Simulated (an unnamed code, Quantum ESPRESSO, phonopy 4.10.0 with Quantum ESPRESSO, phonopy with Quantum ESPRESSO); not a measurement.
# TiO2 (P-3m1): converging finite-displacement phonons

Aim: how the phonons of TiO2 (P-3m1) from displaced cells move with one setting.

Calculated with Quantum ESPRESSO 7.5; DFT LDA, scalar-relativistic, plane waves, PseudoDojo norm-conserving pseudopotentials (first level).

**1. The structure**

The cell holds 3 atoms: 1 Ti and 2 O. Cell: a = 3.020 Å, b = 3.020 Å, c = 20.000 Å, α = 90.0°, β = 90.0°, γ = 120.0°. Vacuum lies along c.

**2. A first look**

A cheap run with smearing and empty bands tells whether the crystal has a gap, which sets the smearing width and the k meshes later on.

This step: DFT LDA, scalar-relativistic, plane waves, PAW; PAW set soft_1 (unnamed code).

input.yaml reads:

```yaml
crystal:
  lattice:
    - [3.02, 0.0, 0.0]
    - [-1.51, 2.6154, 0.0]
    - [0.0, 0.0, 20.0]
  atoms:
    - { symbol: Ti, position: [0.0, 0.0, 0.5] }
    - { symbol: O, position: [0.333333, 0.666667, 0.55635] }
    - { symbol: O, position: [0.666667, 0.333333, 0.44365] }
kpoints:
  mp_grid: { grid: [9, 9, 1] }
hamiltonian:
  xc: lda
  pseudopotentials: { kind: paw, paw: { folder: soft_1 }, xc_functional: pbe }
scf:
  occupations: { method: gaussian, width: 0.1 }
output:
  forces: true
  stress: true
  eigenvalues: true
```

The run is started by

```sh
dft run input.yaml --threads 2 --pin off --max-ram 5120MiB --backend cpu --events-out ev --progress --plain --runs-dir out
```

Numbers of over 12 decimals in the logs are rounded to 6 here.

The log of the run:

```text
Warning: the atoms were moved onto the symmetric positions of the space group found under crystal.symmetry.tolerance 1.0e-5 (fractional; no operation is sought that the atoms, as they stand in a round, miss by more than twice it, and no atom is moved by as much as it), and the run uses the moved positions. Before a round's move an operation carried an atom to 3.02e-6 Å from where it should land, the largest such dist [...]
Engine: dft, aarch64-unknown-linux-gnu
Pseudopotentials: kind: paw
Pseudopotential: Ti, paw, valence charge 12, recommended cutoff 420 eV (normal), soft_1/Ti.paw
Pseudopotential: O, paw, valence charge 6, recommended cutoff 420 eV (normal), soft_1/O.paw
Functional definition: SPW92
  exchange = slater_x
  correlation = pw_c
Crystal: 3 atoms, lattice volume = 157.970 Å³
Basis set: ecut = 420 eV, 3019 PW (Γ)
Bands: 16, of which v1, the nominal top of the filled ones, is band 12 counted from 1 (11 counted from 0)
[...]
E_core_change = 0.519794  (= ΣΔE_core)
  E_smearing   = -0.000000  (= −TS)
  E_closure    = 0.000000  (closes the sum)
  Σ components = -3563.788305   (vs F -3563.788305, Δ=0.00e0)
--- Forces (eV/Å), atoms counted from 1 ---
  atom   1  Ti    -0.00000000    -0.00000000     0.00000000
  atom   2  O     -0.00000000    -0.00000000    -3.54935323
  atom   3  O      0.00000000     0.00000000     3.54935323
  max |Σ_I F_I| component: 1.08e-30 eV/Å
--- Stress (GPa, compression-positive) ---
       -6.335843      -0.000000      -0.000000
       -0.000000      -6.335843       0.000000
       -0.000000       0.000000      -8.117470
  P = ⅓ Tr σ = -6.9297 GPa (-69.297 kbar)
--- Band table (eV; the first three rows and the last of 12) ---
  k-point 0: bands = [... 8 lower, -8.2933, -6.1793, -5.6913, -5.6913, -3.3011, -3.3011, -2.1961, -0.0992]
  k-point 1: bands = [... 8 lower, -8.2035, -6.2785, -5.9495, -5.9214, -3.2259, -3.0618, -2.1875, -0.3514]
  k-point 2: bands = [... 8 lower, -8.0083, -7.3595, -6.3115, -5.7567, -3.2200, -2.6414, -2.1504, -0.6342]
  k-point 11: bands = [... 8 lower, -8.0647, -7.0883, -7.0883, -6.7957, -2.8352, -2.2856, -2.2856, -0.1880]
[key lines of the parts left out:]
SCF converged after 10 iterations
Free energy (F): -3563.788305 eV
Fermi energy:    -4.587290 eV
```

It took 1.1 s on 2 threads of Arm Neoverse V2, shared host; peak memory 0.35 GiB; 2 s of CPU time.

Numbers from this step:

| Property | Result |
| --- | --- |
| gap on the k-mesh | 2.213 eV |
| area per atom | 2.633 Å² |

A gap of 2.2 eV opens on this mesh, so the crystal is taken as an insulator.

**3. Relaxing the cell, Quantum ESPRESSO LDA**

A level has its own equilibrium cell, which is sought here. Plane waves with PseudoDojo NC potentials: the basis doesn't move with the atoms and converges with the cutoff.

This step: DFT LDA, scalar-relativistic, plane waves, PseudoDojo norm-conserving pseudopotentials (Quantum ESPRESSO 7.5).

relax.py reads:

```python
import os
import numpy as np
from ase.io import read, write
from ase.calculators.espresso import Espresso, EspressoProfile
from ase.constraints import FixSymmetry
from ase.optimize import BFGS
from ase.filters import FrechetCellFilter

def calculator(label):
    return Espresso(profile=EspressoProfile(command='mpirun -n 2 pw.x -nk 2', pseudo_dir=os.path.abspath('pseudo')), directory=label,
                    pseudopotentials={'Ti': 'Ti.upf', 'O': 'O.upf'}, kpts=(9, 9, 1),
                    input_data=dict(ecutwfc=99.0, ecutrho=396.0, occupations='smearing', smearing='gaussian', degauss=0.002, conv_thr=1e-10,
                                    mixing_beta=0.7, electron_maxstep=200, tprnfor=True, tstress=True))

atoms = read('POSCAR')
atoms.set_constraint(FixSymmetry(atoms, symprec=1e-3))
atoms.calc = calculator('relax')
opt = BFGS(FrechetCellFilter(atoms, mask=[1, 1, 0, 0, 0, 1]), trajectory='relax.traj')
if not opt.run(fmax=0.002, steps=80):
    raise RuntimeError('relaxation not converged')
print('cell', atoms.cell.cellpar().round(4), 'volume per atom', round(atoms.get_volume() / len(atoms), 4))
```

POSCAR reads:

```
Ti O 
 1.0000000000000000
     3.0200000000000000    0.0000000000000000    0.0000000000000000
    -1.5100000000000000    2.6154000000000002    0.0000000000000000
     0.0000000000000000    0.0000000000000000   20.0000000000000000
 Ti  O  
   1   2
Direct
  0.0000000000000000  0.0000000000000000  0.5000000000000000
  0.3333330000000000  0.6666670000000000  0.5563500000000000
  0.6666670000000001  0.3333330000000000  0.4436500000000000
```

The run is started by

```sh
python relax.py
```

The log of the run:

```text

```

The run was cut off at its time limit.

No relaxed cell came of it, so the runs below take the starting cell.

**4. Relaxing the atoms, Quantum ESPRESSO LDA**

The cell is kept, and the atoms are brought to rest at this level, so that the force constants belong to its own geometry. 

relax.py reads:

```python
import os
import numpy as np
from ase.io import read, write
from ase.calculators.espresso import Espresso, EspressoProfile
from ase.constraints import FixSymmetry
from ase.optimize import BFGS

def calculator(label):
    return Espresso(profile=EspressoProfile(command='mpirun -n 2 pw.x -nk 2', pseudo_dir=os.path.abspath('pseudo')), directory=label,
                    pseudopotentials={'Ti': 'Ti.upf', 'O': 'O.upf'}, kpts=(9, 9, 1),
                    input_data=dict(ecutwfc=30.0, ecutrho=120.0, occupations='smearing', smearing='gaussian', degauss=0.002, conv_thr=1e-10,
                                    mixing_beta=0.7, electron_maxstep=200, tprnfor=True, tstress=False))

atoms = read('POSCAR')
atoms.set_constraint(FixSymmetry(atoms, symprec=1e-3))
atoms.calc = calculator('relax')
opt = BFGS(atoms, trajectory='relax.traj')
if not opt.run(fmax=0.002, steps=80):
    raise RuntimeError('relaxation not converged')
print('cell', atoms.cell.cellpar().round(4), 'volume per atom', round(atoms.get_volume() / len(atoms), 4))
```

POSCAR is that of step 3.

The run is started by

```sh
python relax.py
```

The log of the run:

```text
[clock times left out]
Step          Energy          fmax
BFGS:    0    -2493.231606        4.703570
BFGS:    1    -2493.744424        2.818570
BFGS:    2    -2494.010437        0.037633
BFGS:    3    -2494.010478        0.003492
BFGS:    4    -2494.010478        0.000270
cell [  3.02   3.02  20.    90.    90.   120.  ] volume per atom 52.6567
```

The steps of the relaxation:

| step | energy less that of the first step (eV) | largest force (eV/Å) |
| --- | --- | --- |
| 1 | 0.0000 | 4.7036 |
| 2 | -0.5128 | 2.8186 |
| 3 | -0.7788 | 0.0376 |
| 4 | -0.7789 | 0.0035 |
| 5 | -0.7789 | 0.0003 |

The atoms that moved most (Å):

| atom | dx | dy | dz | length |
| --- | --- | --- | --- | --- |
| O2 | 0.000 | 0.000 | -0.166 | 0.166 |
| O3 | 0.000 | 0.000 | 0.166 | 0.166 |

Final coordinates:

```
CELL_PARAMETERS angstrom
3.02000 0.00000 0.00000
-1.51000 2.61540 0.00000
0.00000 0.00000 20.00000
ATOMIC_POSITIONS crystal
Ti 0.00000 0.00000 0.50000
O 0.33333 0.66667 0.54803
O 0.66667 0.33333 0.45197
```

The free energy falls by 259.6 meV an atom, and the optimiser's largest gradient ends at 2.7e-4 eV/Å.

**5. Forces on displaced atoms, cutoff 30 Ry**

At the zone centre all cells move alike, so single atoms of the unit cell are moved, by 0.02 Å along the few directions that symmetry leaves unlike. In this tall cell the chosen directions point almost along c, so the in-plane shifts are only some thousandths of an Å and the in-plane and shear modes carry more noise.

forces.py reads:

```python
import os
import numpy as np
from ase.io import read, write
from ase.calculators.espresso import Espresso, EspressoProfile
from glob import glob

def calculator(label):
    return Espresso(profile=EspressoProfile(command='mpirun -n 2 pw.x -nk 2', pseudo_dir=os.path.abspath('pseudo')), directory=label,
                    pseudopotentials={'Ti': 'Ti.upf', 'O': 'O.upf'}, kpts=(9, 9, 1),
                    input_data=dict(ecutwfc=30.0, ecutrho=120.0, occupations='smearing', smearing='gaussian', degauss=0.002, conv_thr=1e-10,
                                    mixing_beta=0.7, electron_maxstep=200, tprnfor=True, tstress=False))

forces = []
for name in sorted(glob('POSCAR-*')):
    atoms = read(name, format='vasp')
    atoms.calc = calculator(name.replace('POSCAR', 'disp'))
    forces.append(atoms.get_forces())
    print(name, 'energy', round(atoms.get_potential_energy(), 6), 'eV  largest force', round(float(abs(forces[-1]).max()), 5), 'eV/A', flush=True)
np.save('forces.npy', np.array(forces))
```

POSCAR reads:

```
Ti O 
 1.0000000000000000
     3.0200013816029818    0.0000000000000000    0.0000000000000000
    -1.5100006908014911    2.6153979159322849    0.0000000000000000
     0.0000000000000000    0.0000000000000000   20.0000000000000000
 Ti  O  
   1   2
Direct
  0.0000000000000000  0.0000000000000000  0.5000000000000000
  0.3333333333333333  0.6666666666666666  0.5480273000000001
  0.6666666666666666  0.3333333333333333  0.4519727000000000
```

displace.py reads:

```python
import phonopy
from phonopy.interface.calculator import read_crystal_structure, write_supercells_with_displacements

cell, info = read_crystal_structure('POSCAR', interface_mode='vasp')
ph = phonopy.Phonopy(cell, supercell_matrix=[1, 1, 1], primitive_matrix='P')
ph.generate_displacements(distance=0.02)
write_supercells_with_displacements('vasp', ph.supercell, ph.supercells_with_displacements)
ph.save('phonopy_disp.yaml')
print(len(ph.supercells_with_displacements), 'displaced supercells of', len(ph.supercell), 'atoms')
```

The run is started by

```sh
python displace.py
python forces.py
```

The log of the run:

```text
POSCAR-001 energy -2494.002491 eV  largest force 0.79796 eV/A
POSCAR-002 energy -2494.005483 eV  largest force 0.45481 eV/A
POSCAR-003 energy -2494.004663 eV  largest force 0.51103 eV/A
```

The largest force components lie between 0.45 and 0.80 eV/Å.

**6. Force constants by phonopy, cutoff 30 Ry**

Forces over shifts give the constants, symmetry fills in the rest, and the drift of the forces is removed so that the acoustic modes vanish at Γ.

phonons.py reads:

```python
import numpy as np
import phonopy

ph = phonopy.load('phonopy_disp.yaml', produce_fc=False, is_nac=False)
f = np.load('forces.npy')
ph.forces = f - f.mean(axis=1, keepdims=True)
ph.produce_force_constants()
ph.symmetrize_force_constants()
ph.run_qpoints([[0, 0, 0]])
print('THz', np.round(ph.qpoints.frequencies[0], 3))
ph.set_irreps([0, 0, 0], degeneracy_tolerance=0.05)
ph.show_irreps()
```

The run is started by

```sh
python phonons.py
```

The log of the run:

```text
THz [-0.    -0.     0.    17.488 17.488 18.981 18.981 20.437 22.922]

-------------------------------
  Irreducible representations
-------------------------------
q-point: [0. 0. 0.]
Point group: -3m
Point group at q-point: -3m

Original rotation matrices:

     1         2         3         4         5         6
 --------  --------  --------  --------  --------  --------
  1  0  0  -1  0  0   0 -1  0   0  1  0  -1  1  0   1 -1  0
  0  1  0   0 -1  0   1 -1  0  -1  1  0  -1  0  0   1  0  0
  0  0  1   0  0 -1   0  0  1   0  0 -1   0  0  1   0  0 -1

     7         8         9        10        11        12
 --------  --------  --------  --------  --------  --------
  0  1  0   0 -1  0   1 -1  0  -1  1  0  -1  0  0   1  0  0
  1  0  0  -1  0  0   0 -1  0   0  1  0  -1  1  0   1 -1  0
  0  0 -1   0  0  1   0  0 -1   0  0  1   0  0 -1   0  0  1

Transformation matrix:

 1.000  0.000  0.000
 0.000  1.000  0.000
 0.000  0.000  1.000

Rotation matrices after transformation matrix:

     E         i        C3        S6        C3        S6
 --------  --------  --------  --------  --------  --------
  1  0  0  -1  0  0   0 -1  0   0  1  0  -1  1  0   1 -1  0
  0  1  0   0 -1  0   1 -1  0  -1  1  0  -1  0  0   1  0  0
  0  0  1   0  0 -1   0  0  1   0  0 -1   0  0  1   0  0 -1

    C2'       sgd       C2'       sgd       C2'       sgd
 --------  --------  --------  --------  --------  --------
  0  1  0   0 -1  0   1 -1  0  -1  1  0  -1  0  0   1  0  0
  1  0  0  -1  0  0   0 -1  0   0  1  0  -1  1  0   1 -1  0
  0  0 -1   0  0  1   0  0 -1   0  0  1   0  0 -1   0  0  1

Character table:

  1 (  -0.000): Not found. Try adjusting tolerance value in IRREPS.
    ( 3,   0.0) ( 3, 180.0) ( 0,   0.0) ( 0,   0.0) ( 0,   0.0) ( 0,   0.0)
    ( 1, 180.0) ( 1,   0.0) ( 1, 180.0) ( 1,   0.0) ( 1, 180.0) ( 1,   0.0)

  4 (  17.488): Eu
    ( 2,   0.0) ( 2, 180.0) ( 1, 180.0) ( 1,   0.0) ( 1, 180.0) ( 1,   0.0)
    ( 0,   0.0) ( 0,   0.0) ( 0,   0.0) ( 0,   0.0) ( 0,   0.0) ( 0,   0.0)

  6 (  18.981): Eg
    ( 2,   0.0) ( 2,   0.0) ( 1, 180.0) ( 1, 180.0) ( 1, 180.0) ( 1, 180.0)
    ( 0,   0.0) ( 0,   0.0) ( 0,   0.0) ( 0,   0.0) ( 0,   0.0) ( 0,   0.0)

  8 (  20.437): A1g
    ( 1,   0.0) ( 1,   0.0) ( 1,   0.0) ( 1,   0.0) ( 1,   0.0) ( 1,   0.0)
    ( 1,   0.0) ( 1,   0.0) ( 1,   0.0) ( 1,   0.0) ( 1,   0.0) ( 1,   0.0)

  9 (  22.922): A2u
    ( 1,   0.0) ( 1, 180.0) ( 1,   0.0) ( 1, 180.0) ( 1,   0.0) ( 1, 180.0)
    ( 1, 180.0) ( 1,   0.0) ( 1, 180.0) ( 1,   0.0) ( 1, 180.0) ( 1,   0.0)
```

Numbers from this step:

```yaml
highest_optical_zone_centre_mode_no_lo_to_term: 764.6 cm⁻¹
lowest_optical_zone_centre_mode: 583.3 cm⁻¹
```

No LO-TO term; unit eigenvectors of the mass-weighted matrix. Modes at Γ, with each element's share of the kinetic energy:

```csv
mode,frequency (cm⁻¹),Ti %,O %
1,0.0,60,40
2,0.0,60,40
3,0.0,60,40
4,583.3,40,60
5,583.3,40,60
6,633.1,0,100
7,633.1,0,100
8,681.7,0,100
9,764.6,40,60
```

Displacements in mode 4 (583.3 cm⁻¹), the largest set to 1:
```
Ti1  0.00  0.67  0.00
O2   0.00 -1.00  0.00
O3   0.00 -1.00  0.00
```

Displacements in mode 7 (633.1 cm⁻¹), the largest set to 1:
```
Ti1  0.00  0.00  0.00
O2   0.00  1.00  0.00
O3   0.00 -1.00  0.00
```

The lowest optical mode at Γ lies at 583 cm⁻¹.

**7. Relaxing the atoms, Quantum ESPRESSO LDA**

The cell is kept, and the atoms are brought to rest at this level, so that the force constants belong to its own geometry. 

Edit relax.py of step 4 so:

```diff
@@ -10,3 +10,3 @@
                     pseudopotentials={'Ti': 'Ti.upf', 'O': 'O.upf'}, kpts=(9, 9, 1),
-                    input_data=dict(ecutwfc=30.0, ecutrho=120.0, occupations='smearing', smearing='gaussian', degauss=0.002, conv_thr=1e-10,
+                    input_data=dict(ecutwfc=46.0, ecutrho=184.0, occupations='smearing', smearing='gaussian', degauss=0.002, conv_thr=1e-10,
                                     mixing_beta=0.7, electron_maxstep=200, tprnfor=True, tstress=False))
```

POSCAR is that of step 5.

The run is started by

```sh
python relax.py
```

The log of the run:

```text
[clock times left out]
Step          Energy          fmax
BFGS:    0    -2514.435708        0.500371
BFGS:    1    -2514.441976        0.377631
BFGS:    2    -2514.450430        0.002370
BFGS:    3    -2514.450431        0.000030
cell [  3.02   3.02  20.    90.    90.   120.  ] volume per atom 52.6567
```

Step by step:

```csv
step,energy less that of the first step (eV),largest force (eV/Å)
1,0.0000,0.5004
2,-0.0063,0.3776
3,-0.0147,0.0024
4,-0.0147,0.0000
```

The atoms that moved most (Å):

```csv
atom,dx,dy,dz,length
O2,0.000,0.000,-0.029,0.029
O3,0.000,0.000,0.029,0.029
```

The relaxed structure:

```xyz
3
Lattice="3.0200 0.0000 0.0000 -1.5100 2.6154 0.0000 0.0000 0.0000 20.0000" Properties=species:S:1:pos:R:3
Ti    0.0000    0.0000   10.0000
O     0.0000    1.7436   10.9313
O     1.5100    0.8718    9.0687
```

The free energy falls by 4.9 meV an atom, and the optimiser's largest gradient ends at 3.0e-5 eV/Å.

**8. Forces on displaced atoms, cutoff 46 Ry**

The cutoff sets the plane-wave basis or, with atomic orbitals, the real-space grid on which the energy ripples as atoms move; second derivatives magnify both errors, so it is scanned. In this tall cell the chosen directions point almost along c, so the in-plane shifts are only some thousandths of an Å and the in-plane and shear modes carry more noise.

Edit forces.py of step 5 so:

```diff
@@ -9,3 +9,3 @@
                     pseudopotentials={'Ti': 'Ti.upf', 'O': 'O.upf'}, kpts=(9, 9, 1),
-                    input_data=dict(ecutwfc=30.0, ecutrho=120.0, occupations='smearing', smearing='gaussian', degauss=0.002, conv_thr=1e-10,
+                    input_data=dict(ecutwfc=46.0, ecutrho=184.0, occupations='smearing', smearing='gaussian', degauss=0.002, conv_thr=1e-10,
                                     mixing_beta=0.7, electron_maxstep=200, tprnfor=True, tstress=False))
```

Edit POSCAR of step 7 so:

```diff
@@ -9,3 +9,3 @@
   0.0000000000000000  0.0000000000000000  0.5000000000000000
-  0.3333333333333333  0.6666666666666666  0.5480273000000001
-  0.6666666666666666  0.3333333333333333  0.4519727000000000
+  0.3333333333333333  0.6666666666666666  0.5465633000000000
+  0.6666666666666666  0.3333333333333333  0.4534367000000001
```

displace.py is that of step 5.

The run is started by

```sh
python displace.py
python forces.py
```

The log of the run:

```text
POSCAR-001 energy -2514.445666 eV  largest force 0.48159 eV/A
POSCAR-002 energy -2514.447535 eV  largest force 0.28904 eV/A
POSCAR-003 energy -2514.447437 eV  largest force 0.29681 eV/A
```

The largest force components lie between 0.29 and 0.48 eV/Å.

**9. Force constants by phonopy, cutoff 46 Ry**

phonons.py is that of step 6.

The run is started by

```sh
python phonons.py
```

The log of the run:

```text
THz [-0.     0.     0.     3.44   3.44  14.289 14.289 16.347 17.606]

-------------------------------
  Irreducible representations
-------------------------------
q-point: [0. 0. 0.]
Point group: -3m
Point group at q-point: -3m

Original rotation matrices:

     1         2         3         4         5         6
 --------  --------  --------  --------  --------  --------
  1  0  0  -1  0  0   0 -1  0   0  1  0  -1  1  0   1 -1  0
  0  1  0   0 -1  0   1 -1  0  -1  1  0  -1  0  0   1  0  0
  0  0  1   0  0 -1   0  0  1   0  0 -1   0  0  1   0  0 -1

     7         8         9        10        11        12
 --------  --------  --------  --------  --------  --------
[...]
Transformation matrix:

 1.000  0.000  0.000
 0.000  1.000  0.000
 0.000  0.000  1.000

Rotation matrices after transformation matrix:

     E         i        C3        S6        C3        S6
 --------  --------  --------  --------  --------  --------
[...]
C2'       sgd       C2'       sgd       C2'       sgd
 --------  --------  --------  --------  --------  --------
[...]
1  0  0  -1  0  0   0 -1  0   0  1  0  -1  1  0   1 -1  0
  0  0 -1   0  0  1   0  0 -1   0  0  1   0  0 -1   0  0  1

Character table:

  1 (  -0.000): Not found. Try adjusting tolerance value in IRREPS.
    ( 3,   0.0) ( 3, 180.0) ( 0,   0.0) ( 0,   0.0) ( 0,   0.0) ( 0,   0.0)
    ( 1, 180.0) ( 1,   0.0) ( 1, 180.0) ( 1,   0.0) ( 1, 180.0) ( 1,   0.0)

  4 (   3.440): Eu
    ( 2,   0.0) ( 2, 180.0) ( 1, 180.0) ( 1,   0.0) ( 1, 180.0) ( 1,   0.0)
[...]
6 (  14.289): Eg
[...]
8 (  16.347): A1g
[...]
9 (  17.606): A2u
    ( 1,   0.0) ( 1, 180.0) ( 1,   0.0) ( 1, 180.0) ( 1,   0.0) ( 1, 180.0)
    ( 1, 180.0) ( 1,   0.0) ( 1, 180.0) ( 1,   0.0) ( 1, 180.0) ( 1,   0.0)
```

The highest optical mode goes from 765 cm⁻¹ in the first run to 587 cm⁻¹ in the same cell.

**10. Side by side: Quantum ESPRESSO LDA PseudoDojo 30 and Quantum ESPRESSO LDA PseudoDojo 46**

Modes are matched by rank at each shared wavevector, so modes of unlike symmetry can be paired where their order differs.

Worked out from the results:

```yaml
root_mean_square_difference: 299.5 cm⁻¹
largest_difference: 468.6 cm⁻¹
```

Mode numbers are those of the first run; the acoustic modes at Γ are left out. Frequencies side by side, by row:

| q (reciprocal lattice) | mode | Quantum ESPRESSO LDA PseudoDojo 30 (cm⁻¹) | Quantum ESPRESSO LDA PseudoDojo 46 (cm⁻¹) |
| --- | --- | --- | --- |
| 0 0 0 | 4 | 583.3 | 114.8 |
| 0 0 0 | 5 | 583.3 | 114.8 |
| 0 0 0 | 6 | 633.1 | 476.6 |
| 0 0 0 | 7 | 633.1 | 476.6 |
| 0 0 0 | 8 | 681.7 | 545.3 |
| 0 0 0 | 9 | 764.6 | 587.3 |

The largest difference on the solved modes is 468.6 cm⁻¹, 61 % of the first level's highest frequency, between 583 and 115 cm⁻¹ as paired by rank.

(Continued in part 2 of 2.)

[Host names and launcher messages were left out of these logs when they were recorded.]

[Logs are printed without paths, hosts, clocks, repeated set-up lines and the standing remarks that a program may print on its own settings, such as how far it seeks lower states.]

[Hosts, paths, dates, database ids (printed as entryN), source tags and the programs' standing remarks are cut or masked in the printed files.]
